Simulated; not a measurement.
# TlIn2 (built on the sites of a database entry of TlBi2): phonons and vibrational spectra

Aim: the vibrations of TlIn2 (built on the sites of a database entry of TlBi2), their spectra, and whether the structure is stable.

Program: an electronic-structure code. Level of theory: DFT PBE+D4, scalar-relativistic, plane waves, PAW. Results are calculated unless marked as measured.

The structure was built from a prototype and need not be the compound's stable phase.

## 1. Set-up

Symmetry: P6/mmm, No. 191, hexagonal system. The conventional cell has a = 5.584 Å, b = 5.584 Å, c = 3.320 Å, α = 90.00°, β = 90.00°, γ = 120.00°. Nearest to Tl lie 2 Tl at 3.32 Å and 12 In at 3.63 Å. Nearest to In lie 5 In at 3.22 to 3.32 Å and 6 Tl at 3.63 Å. Farther neighbours are not listed.

## 2. Relaxation

Harmonic phonons are second derivatives at a point where the forces vanish, and they are wanted at zero stress, so atoms and cell are relaxed first.

File input.yaml:

```yaml
crystal:
  lattice:
    - [5.58408, 0.0, 0.0]
    - [-2.79204, 4.83595, 0.0]
    - [0.0, 0.0, 3.31969]
  atoms:
    - { symbol: Tl, position: [0.0, 0.0, 0.0] }
    - { symbol: In, position: [0.66666667, 0.33333333, 0.5] }
    - { symbol: In, position: [0.33333333, 0.66666667, 0.5] }
kpoints:
  mp_grid: { grid: [9, 9, 10] }
hamiltonian:
  xc: pbe
  dispersion: d4
scf:
  occupations: { method: gaussian, width: 0.1 }
output:
  forces: true
  stress: true
  eigenvalues: true
relax:
  adjacent_minimum: "off"
  f_tol: 0.005
  max_steps: 80
  cell: { stress_tol: 0.05 }
```

On the command line:

```
> dft run input.yaml --threads 8 --pin off --max-ram 14336MiB --backend cpu --events-out ev --progress --plain --runs-dir out
```

Numbers of over 12 decimals in the logs are rounded to 6 here.

Log:

```text
Engine: dft, aarch64-unknown-linux-gnu
Pseudopotentials: kind: paw
Pseudopotential: Tl, paw, valence charge 13, recommended cutoff 420 eV (normal), Tl.paw
Pseudopotential: In, paw, valence charge 13, recommended cutoff 420 eV (normal), In.paw
Functional definition: PBE
  parameter kappa = 0.804
  parameter beta = 0.066725
  exchange = pbe_x(kappa = kappa, mu = beta*pi^2/3)
  correlation = pbe_c(beta = beta)
Crystal: 3 atoms, lattice volume = 89.646 Å³
Basis set: ecut = 420 eV, 1763 PW (Γ), exchange–correlation on 80×80×48 points (8 copies of the dense FFT grid, shifted against one another)
Bands: 24, of which v1, the nominal top of the filled ones, is band 20 counted from 1 (19 counted from 0)
Symmetry: 24 space group operations
Space group: P6/mmm (ITA 191), of the structure as read, at distance tolerance 4.5e-5 Å
k-points: 72 of 810
Non-local potential: Tl, projectors of the file, l = 0: 2, l = 1: 2, l = 2: 2, l = 3: 1
Non-local potential: In, projectors of the file, l = 0: 2, l = 1: 2, l = 2: 2, l = 3: 2
PAW form: soft (Blöchl's): semilocal exchange-correlation on the pseudo side does not see the compensation charge
PAW one-centre angular grid: Tl, 590 points (default); XC on 64 Gauss nodes
PAW one-centre angular grid: In, 590 points (default); XC on 64 Gauss nodes
Initial density: superposition of atomic densities (neutral atoms: chi_scale 0, normalization atom), corrected by the library's trained network
Initial wavefunctions: pseudopotential atomic-orbital guess
Functional: x = pbe(κ = 0.804, μ = 0.219515), c = pbe(β = 0.066725)
SCF iter   1: F=—  HF=-22640.799627 eV  |F-HF|=—  |Δ(HF+E_count)|=         —  Δρ=8.41e-4  dr2=9.68e-4  ethr=1.77e-3  ⟨swp⟩=6.0  Hψ=7687  notcnv=0
preconditioner: auto → Kerker (q_TF=auto, 2.375 Å⁻¹)  [metal: Δε(μ)=0.006 eV  Ē_g=14.052 eV  σ=0.100 eV  W_gap=0.03  n_scr=26 (ndim 8)  ℏωp=24.5 eV  f_vac=0.000  D(μ)=1.28/eV (n_scr^D=6)]
SCF iter   2: F=—  HF=-22640.796838 eV  |F-HF|=—  |Δ(HF+E_count)|=   2.79e-3  Δρ=6.50e-4  dr2=5.16e-4  ethr=2.48e-6  ⟨swp⟩=2.0  Hψ=3687  notcnv=0
SCF iter   3: F=—  HF=-22640.796839 eV  |F-HF|=—  |Δ(HF+E_count)|=   8.15e-7  Δρ=2.89e-4  dr2=1.42e-4  ethr=1.32e-6  ⟨swp⟩=2.2  Hψ=3109  notcnv=0
SCF iter   4: F=—  HF=-22640.796844 eV  |F-HF|=—  |Δ(HF+E_count)|=   5.97e-6  Δρ=1.90e-4  dr2=1.87e-5  ethr=3.64e-7  ⟨swp⟩=3.0  Hψ=3020  notcnv=0
SCF iter   5: F=—  HF=-22640.796845 eV  |F-HF|=—  |Δ(HF+E_count)|=   5.60e-7  Δρ=6.58e-5  dr2=2.27e-6  ethr=4.79e-8  ⟨swp⟩=2.0  Hψ=2507  notcnv=0
SCF iter   6: F=-22640.796844 eV  HF=-22640.796844 eV  |F-HF|=3.97e-8  |Δ(HF+E_count)|=   1.07e-6  Δρ=8.15e-6  dr2=4.52e-8  ethr=2.56e-10  ⟨swp⟩=5.3  Hψ=7573  notcnv=0
SCF 1 converged in 6 iterations: F = -22640.796844 eV  dr2 = 4.52e-8
  greatest PAW one-centre occupation: 0.982 electrons in one spin orbital (limit 2), on the In atom at site 2 (counted from 0), in its partial waves of l = 2
relax step   1: F+E_penalty+E_count = -22640.79684393 eV  Δ(F+E_penalty+E_count) = +0.000e0 eV  max|allowed force component| = 7.401e-17 eV/Å  Δτ_max = 0.0000 Å  P = -2.290 GPa  Ω = 89.646 Å³  (6 SCF iters, dr2 threshold 1.00e-7 eV, accepted)
Crystal: 3 atoms, lattice volume = 84.447 Å³
Basis set: ecut = 420 eV, 1661 PW (Γ), exchange–correlation on 80×80×48 points (8 copies of the dense FFT grid, shifted against one another)
Initial density: handed on by an earlier stage of this run
Initial wavefunctions: those handed on with the density
iter 1 solved again at ethr=2.73e-6 eV; its pass at ethr=3.10e-3 eV (dr2=1.06e-3 eV) is discarded
SCF iter   1: F=—  HF=-22640.846854 eV  |F-HF|=—  |Δ(HF+E_count)|=         —  Δρ=1.08e-3  dr2=1.35e-3  ethr=2.73e-6  ⟨swp⟩=2.8  Hψ=11171  notcnv=0
preconditioner: auto → Kerker (q_TF=auto, 2.399 Å⁻¹)  [metal: Δε(μ)=0.067 eV  Ē_g=14.210 eV  σ=0.100 eV  W_gap=0.36  n_scr=26 (ndim 8)  ℏωp=25.2 eV  f_vac=0.000  D(μ)=1.31/eV (n_scr^D=6)]
SCF iter   2: F=—  HF=-22640.846513 eV  |F-HF|=—  |Δ(HF+E_count)|=   3.41e-4  Δρ=6.75e-4  dr2=4.56e-4  ethr=2.73e-6  ⟨swp⟩=2.0  Hψ=3133  notcnv=0
SCF iter   3: F=—  HF=-22640.846408 eV  |F-HF|=—  |Δ(HF+E_count)|=   1.05e-4  Δρ=1.72e-4  dr2=2.99e-5  ethr=1.17e-6  ⟨swp⟩=2.6  Hψ=3215  notcnv=0
SCF iter   4: F=—  HF=-22640.846415 eV  |F-HF|=—  |Δ(HF+E_count)|=   7.20e-6  Δρ=2.76e-5  dr2=5.38e-7  ethr=7.67e-8  ⟨swp⟩=2.6  Hψ=3174  notcnv=0
SCF iter   5: F=-22640.846416 eV  HF=-22640.846416 eV  |F-HF|=2.19e-8  |Δ(HF+E_count)|=   4.43e-7  Δρ=7.84e-6  dr2=5.24e-8  ethr=7.69e-10  ⟨swp⟩=6.0  Hψ=6893  notcnv=0
SCF 2 converged in 5 iterations: F = -22640.846416 eV  dr2 = 5.24e-8
relax step   2: F+E_penalty+E_count = -22640.84641552 eV  Δ(F+E_penalty+E_count) = -4.957e-2 eV  max|allowed force component| = 7.401e-17 eV/Å  Δτ_max = 0.0000 Å  P = -0.548 GPa  Ω = 84.447 Å³  energy of the carried Pulay correction = +1.344e-3 eV  (5 SCF iters, dr2 threshold 3.00e-7 eV, accepted)
Crystal: 3 atoms, lattice volume = 82.934 Å³
Basis set: ecut = 420 eV, 1637 PW (Γ), exchange–correlation on 80×80×48 points (8 copies of the dense FFT grid, shifted against one another)
iter 1 solved again at ethr=2.34e-7 eV; its pass at ethr=3.10e-3 eV (dr2=9.12e-5 eV) is discarded
SCF iter   1: F=—  HF=-22640.849077 eV  |F-HF|=—  |Δ(HF+E_count)|=         —  Δρ=3.50e-4  dr2=1.39e-4  ethr=2.34e-7  ⟨swp⟩=3.9  Hψ=11127  notcnv=0
preconditioner: auto → Kerker (q_TF=auto, 2.406 Å⁻¹)  [metal: Δε(μ)=0.066 eV  Ē_g=14.287 eV  σ=0.100 eV  W_gap=0.35  n_scr=26 (ndim 8)  ℏωp=25.5 eV  f_vac=0.000  D(μ)=1.38/eV (n_scr^D=6)]
SCF iter   2: F=—  HF=-22640.849045 eV  |F-HF|=—  |Δ(HF+E_count)|=   3.15e-5  Δρ=2.18e-4  dr2=4.69e-5  ethr=2.34e-7  ⟨swp⟩=2.2  Hψ=3145  notcnv=0
SCF iter   3: F=—  HF=-22640.849034 eV  |F-HF|=—  |Δ(HF+E_count)|=   1.11e-5  Δρ=5.60e-5  dr2=3.01e-6  ethr=1.20e-7  ⟨swp⟩=2.7  Hψ=3225  notcnv=0
SCF iter   4: F=-22640.849034 eV  HF=-22640.849034 eV  |F-HF|=4.53e-8  |Δ(HF+E_count)|=   3.48e-7  Δρ=9.29e-6  dr2=5.99e-8  ethr=7.69e-10  ⟨swp⟩=4.0  Hψ=8054  notcnv=0
SCF 3 converged in 4 iterations: F = -22640.849034 eV  dr2 = 5.99e-8
  greatest PAW one-centre occupation: 0.981 electrons in one spin orbital (limit 2), on the In atom at site 2 (counted from 0), in its partial waves of l = 2
relax step   3: F+E_penalty+E_count = -22640.84903389 eV  Δ(F+E_penalty+E_count) = -2.618e-3 eV  max|allowed force component| = 3.701e-17 eV/Å  Δτ_max = 0.0000 Å  P = +0.103 GPa  Ω = 82.934 Å³  energy of the carried Pulay correction = +1.761e-3 eV  (4 SCF iters, dr2 threshold 3.00e-7 eV, accepted)
[...]
relax step   4: F+E_penalty+E_count = -22640.84904265 eV  Δ(F+E_penalty+E_count) = -8.766e-6 eV  max|allowed force component| = 1.049e-16 eV/Å  Δτ_max = 0.0000 Å  P = -0.003 GPa  Ω = 83.169 Å³  energy of the carried Pulay correction = +1.696e-3 eV  (4 SCF iters, dr2 threshold 3.32e-8 eV, accepted)
Initial wavefunctions: pseudopotential atomic-orbital guess (no wavefunctions were taken with the density)
iter 1 solved again at ethr=3.01e-7 eV; its pass at ethr=3.10e-3 eV (dr2=1.18e-4 eV) is discarded
SCF iter   1: F=—  HF=-22640.847410 eV  |F-HF|=—  |Δ(HF+E_count)|=         —  Δρ=1.35e-4  dr2=2.72e-6  ethr=3.01e-7  ⟨swp⟩=3.2  Hψ=12074  notcnv=0
preconditioner: auto → Kerker (q_TF=auto, 2.405 Å⁻¹)  [metal: Δε(μ)=0.069 eV  Ē_g=14.285 eV  σ=0.100 eV  W_gap=0.36  n_scr=26 (ndim 8)  ℏωp=25.4 eV  f_vac=0.000  D(μ)=1.38/eV (n_scr^D=6)]
SCF iter   2: F=—  HF=-22640.847414 eV  |F-HF|=—  |Δ(HF+E_count)|=   3.87e-6  Δρ=6.75e-5  dr2=5.98e-7  ethr=6.97e-9  ⟨swp⟩=2.3  Hψ=2957  notcnv=0
SCF iter   3: F=—  HF=-22640.847414 eV  |F-HF|=—  |Δ(HF+E_count)|=   7.05e-7  Δρ=1.33e-5  dr2=4.81e-8  ethr=1.53e-9  ⟨swp⟩=2.0  Hψ=3118  notcnv=0
SCF iter   4: F=—  HF=-22640.847414 eV  |F-HF|=—  |Δ(HF+E_count)|=   1.82e-8  Δρ=9.69e-7  dr2=5.37e-10  ethr=1.23e-10  ⟨swp⟩=2.0  Hψ=3137  notcnv=0
SCF iter   5: F=—  HF=-22640.847414 eV  |F-HF|=—  |Δ(HF+E_count)|=  1.31e-10  Δρ=3.06e-7  dr2=9.49e-11  ethr=1.38e-12  ⟨swp⟩=2.8  Hψ=3468  notcnv=0
SCF iter   6: F=-22640.847414 eV  HF=-22640.847414 eV  |F-HF|=3.64e-12  |Δ(HF+E_count)|=  3.64e-12  Δρ=9.44e-8  dr2=9.61e-12  ethr=1.00e-12  ⟨swp⟩=5.9  Hψ=7455  notcnv=0
SCF 5 converged in 6 iterations: F = -22640.847414 eV  dr2 = 9.61e-12
relax step   5: F+E_penalty+E_count = -22640.84741426 eV  Δ(F+E_penalty+E_count) = +1.628e-3 eV  max|allowed force component| = 1.604e-16 eV/Å  Δτ_max = 0.0000 Å  P = -0.009 GPa  Ω = 83.169 Å³  stress off target by 1.37e-2 GPa  SCF on the basis re-selected at this cell (its energy is not comparable with the rows above)  (6 SCF iters)
basis re-selected at this cell: Δ(F+E_penalty+E_count) = +1.628e-3 eV, ΔP = -0.007 GPa vs the last step (what re-selecting the basis moved, of the pressure what is left beyond the Pulay correction that the steps carried, after the strain that the cell walked since its last selection, with what the two solves' SCF thresholds leave and, on support functions, any second-order correction that the steps lacked; it is no m [...]
SCF converged after 6 iterations
Free energy (F): -22640.847414 eV
Harris-Foulkes:  -22640.847414 eV  (|F-HF|=3.64e-12)
Internal energy: -22640.840505 eV  (E = F + TS)
E sigma→0 (E₀):  -22640.843959 eV
Entropy (-TS):   -0.006910 eV (-2.303 meV/atom)
Fermi energy:    9.895485 eV
--- Per-component energies (eV) ---
  E_band       = -52.826787
  E_kinetic    = 816.127291
  E_local      = -3086.034337  (includes V_loc(G=0)·N_el)
  E_nonlocal   = 1049.079367
  E_hartree    = 1190.014846
  E_xc         = -663.023178
  E_vxc        = -342.431140  (∫ρ·V_xc dr)
  E_paw        = -18467.729017  (= ΣΔE_a)
  E_vpaw       = -869.597800  (= ΣTr[D̂ρ^β])
  E_aug_tail   = 0.000084  (compensation charges beyond the density's cutoff)
  E_ewald      = -3478.216672
  E_disp       = -1.058890  (pairwise vdW)
  E_smearing   = -0.006910  (= −TS)
  E_closure    = -0.000000  (closes the sum)
  Σ components = -22640.847414   (vs F -22640.847414, Δ=0.00e0)
--- Forces (eV/Å), atoms counted from 1 ---
  atom   1  Tl     0.00000000    -0.00000000     0.00000000
  atom   2  In     0.00000000     0.00000000     0.00000000
  atom   3  In     0.00000000    -0.00000000    -0.00000000
  max |Σ_I F_I| component: 1.85e-17 eV/Å
--- Stress (GPa, compression-positive) ---
       -0.013679       0.000000       0.000000
       -0.000000      -0.013679       0.000000
        0.000000       0.000000       0.000112
  P = ⅓ Tr σ = -0.0091 GPa (-0.091 kbar)
--- Band table (eV; the first three rows and the last of 72) ---
  k-point 0: bands = [... 16 lower, 6.0241, 7.0933, 9.0978, 9.0978, 9.1223, 9.1223, 15.1601, 18.7582]
  k-point 1: bands = [... 16 lower, 6.1181, 7.2277, 9.2340, 9.2340, 9.3055, 9.3055, 13.6459, 19.3732]
  k-point 2: bands = [... 16 lower, 6.3757, 7.6389, 9.6266, 9.6266, 9.8397, 9.8397, 11.3890, 16.9850]
  k-point 71: bands = [... 16 lower, 6.4899, 6.4899, 7.3892, 8.0945, 8.0945, 13.3732, 14.6632, 14.6632]
--- Relaxed structure (4 steps of the walk, 4 accepted, 1 SCFs on fresh bases) ---
  F+E_penalty+E_count = -22640.84741426 eV   max|allowed force component| = 1.604e-16 eV/Å   (the final SCF, on the basis selected at the relaxed cell)
  cell:  # Å, volume = 83.1689 Å³
    - [5.437344, 0.0, 0.0]
    - [-2.718672, 4.708878, 0.0]
    - [0.0, 0.0, 3.248304]
  atoms:
    - { symbol: Tl, position: [0, 0, 0.0] }
    - { symbol: In, position: [0.666667, 0.333333, 0.5] }
    - { symbol: In, position: [0.333333, 0.666667, 0.5] }
```

Run time: 5.4 s. Hardware: 8 threads of Arm Neoverse V2, shared host; peak memory 0.55 GiB.

Step by step:

```tsv
step	energy less that of the first step (eV)	largest force component (eV/Å)	pressure (GPa)	volume (Å³)
1	0.0000	0.0000	-2.29	89.65
2	-0.0496	0.0000	-0.55	84.45
3	-0.0522	0.0000	0.10	82.93
4	-0.0522	0.0000	0.00	83.17
5*	-0.0506	0.0000	-0.01	83.17
```

Relaxation steps marked * repeat the geometry before them on a plane-wave basis chosen anew for their cell, so energy and pressure can jump there.

The run keeps the 24 symmetry operations that it works with, so distortions that break them were not tested.

```tsv
conventional cell, symmetrised	before	after	change
a (Å)	5.584	5.437	-2.6 %
b (Å)	5.584	5.437	-2.6 %
c (Å)	3.320	3.248	-2.2 %
volume (Å³/atom)	29.88	27.72	-7.2 %
```

Final coordinates:

```xyz
3
Lattice="5.4373 0.0000 0.0000 -2.7187 4.7089 0.0000 0.0000 0.0000 3.2483" Properties=species:S:1:pos:R:3 pbc="T T T"
Tl    0.0000    0.0000    0.0000
In    2.7187    1.5696    1.6242
In    0.0000    3.1393    1.6242
```

This step gave:

```yaml
pressure: -0.009082 GPa
volume_per_atom: 27.72 Å³
gap_on_the_k_mesh: 0 eV
```

In this step the volume went from 29.88 to 27.72 Å³/atom.

## 3. Tight relaxation

Phonons need a cell at rest on their own settings, so the relaxation is repeated with tight tolerances on forces and stress on the k mesh and occupations of the first response run.

File input.yaml:

```yaml
crystal:
  lattice:
    - [5.4373436939, 0.0, 0.0]
    - [-2.7186718469, 4.708877768, 0.0]
    - [0.0, 0.0, 3.2483037936]
  atoms:
    - { symbol: Tl, position: [0.0, 0.0, 0.0] }
    - { symbol: In, position: [0.6666666667, 0.3333333333, 0.5] }
    - { symbol: In, position: [0.3333333333, 0.6666666667, 0.5] }
kpoints:
  mp_grid: { grid: [10, 10, 12] }
hamiltonian:
  xc: pbe
  dispersion: d4
scf:
  occupations: { method: methfessel_paxton, width: 0.15 }
output:
  forces: true
  stress: true
  eigenvalues: true
relax:
  adjacent_minimum: "off"
  f_tol: 0.001
  max_steps: 60
  cell: { stress_tol: 0.01 }
```

Log:

```text
[...]
Crystal: 3 atoms, lattice volume = 83.169 Å³
Basis set: ecut = 420 eV, 1661 PW (Γ), exchange–correlation on 80×80×48 points (8 copies of the dense FFT grid, shifted against one another)
Bands: 24, of which v1, the nominal top of the filled ones, is band 20 counted from 1 (19 counted from 0)
Symmetry: 24 space group operations
[...]
k-points: 98 of 1200
[...]
--- Relaxed structure (4 steps of the walk, 4 accepted, 1 SCFs on fresh bases) ---
[...]
cell:  # Å, volume = 82.9569 Å³
    - [5.418106, -2.8765452615213574e-11, 0.0]
    - [-2.709053, 4.692218, 0.0]
    - [0.0, 0.0, 3.263073]
  atoms:
    - { symbol: Tl, position: [0, 0, 0.0] }
    - { symbol: In, position: [0.666667, 0.333333, 0.5] }
    - { symbol: In, position: [0.333333, 0.666667, 0.5] }
[key lines of the parts left out:]
SCF converged after 6 iterations
Free energy (F): -22640.853976 eV
Fermi energy:    9.952031 eV
P = ⅓ Tr σ = 0.0022 GPa (0.022 kbar)
```

Run time: 6.7 s. Hardware: 8 threads; peak memory 0.57 GiB; 45 s of CPU time.

Step by step:

```tsv
step	energy less that of the first step (eV)	largest force component (eV/Å)	pressure (GPa)	volume (Å³)
1	0.0000	0.0000	-0.09	83.17
2	-0.0004	0.0000	-0.01	82.99
3	-0.0006	0.0000	-0.01	82.98
4	-0.0006	0.0000	0.00	82.96
5*	-0.0005	0.0000	0.00	82.96
```

Relaxation steps marked * repeat the geometry before them on a plane-wave basis chosen anew for their cell, so energy and pressure can jump there.

The run keeps the 24 symmetry operations that it works with, so distortions that break them were not tested.

```tsv
conventional cell, symmetrised	before	after	change
a (Å)	5.437	5.418	-0.4 %
b (Å)	5.437	5.418	-0.4 %
c (Å)	3.248	3.263	+0.5 %
volume (Å³/atom)	27.72	27.65	-0.3 %
```

The relaxed structure:

```
Tl In
1.0
     5.41811    0.00000    0.00000
    -2.70905    4.69222    0.00000
     0.00000    0.00000    3.26307
Tl In
1 2
Direct
  0.00000 0.00000 0.00000
  0.66667 0.33333 0.50000
  0.33333 0.66667 0.50000
```

This step gave:

| Property | Result |
| --- | --- |
| pressure | 0.002177 GPa |
| volume per atom | 27.65 Å³ |

The forces vanish by symmetry and the pressure is 0.002 GPa, within the tolerances set. The cell now holds 27.65 Å³/atom.

[end of part 1 of 2]

[Logs are printed without paths, hosts, clocks, repeated set-up lines and the standing remarks that a program may print on its own settings, such as how far it seeks lower states.]

[Hosts, paths, dates, database ids (printed as entryN), source tags and the programs' standing remarks are cut or masked in the printed files.]
